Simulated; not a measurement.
## 1T-ZrO2 under honeycomb GeC, AA': gap against applied field, fitted and tested on a withheld row

System: 1T-ZrO2 under honeycomb GeC, AA', 2 O, 1 Zr, 1 C and 1 Ge in the cell. Cell as run: a = 3.211, b = 3.211, c = 23.058 Å, angles 90.0, 90.0, 120.0°, 5 atoms. From the study “Stack of 1T-ZrO2 under honeycomb GeC, upper layer turned by 180° in a perpendicular field”.

Method: plane-wave DFT, LDA, built-in PAW; response to a field along the normal, atoms held. The program's warnings: xc potential rough in thin density. Semilocal functionals give gaps that are too small, and excitons are not included. The field series itself is without spin-orbit coupling.

The smaller of the gaps on the path and on the k-mesh, counted as 0 under 0.03 eV.

The table, with one value held back:

```
applied field (V/Å)  gap (eV)
              -0.25    1.4904
              -0.03    1.3142
                  0    1.2883
               0.03    1.2621
               0.15         ?
               0.25    1.0626
```

Q: What gap should the row at applied field = 0.15 V/Å hold? Fit a suitable law to the other rows.

**Law.** A field shifts band edges to first order where they sit on different layers and to second order through mixing, so the gap is fitted as a parabola in the field. In symbols, E_g = c0 + c1 F + c2 F², with gap in eV.

**Fit.** Least squares on 5 rows gives c0 = 1.28831, c1 = -0.855781 and c2 = -0.189012.

```
applied field (V/Å)  computed      fit  computed − fit
              -0.25    1.4904  1.49044        -0.00004
              -0.03    1.3142  1.31381         0.00039
                  0    1.2883  1.28831        -0.00001
               0.03    1.2621  1.26247        -0.00037
               0.25    1.0626  1.06255         0.00005
```

The linear term is -0.856 eV per V/Å and the quadratic one -0.189 eV per (V/Å)².

**Prediction.** At applied field = 0.15 V/Å the law predicts 1.15569 eV. The computed value is 1.1544 eV, 0.00129 below the prediction (0.1 % of it). The row lies between fitted rows, so this is an interpolation. The miss is 5.4 times the rms residual of the fit, 0.00024.

Measured cost of this study's runs, whether or not they are used above (LDA, ZrGeCO2, 5 atoms, k-mesh 18×18×1, cutoff 420 eV), all on 4 threads of Arm Neoverse V1, shared host:

| run | runs | wall time |
| --- | --- | --- |
| SCF, bands and DOS | 2 | 21 to 24 s each |
| SCF and bands | 4 | 11 to 12 s each |

[Logs are printed without paths, hosts, clocks, repeated set-up lines and the standing remarks that a program may print on its own settings, such as how far it seeks lower states.]

[Hosts, paths, dates, database ids (printed as entryN), source tags and the programs' standing remarks are cut or masked in the printed files.]

[Maps of the electrostatic potential energy from the program leave out the sawtooth potential of an applied field or a dipole correction, so their vacuum need not be flat; planar profiles and work functions include it.]
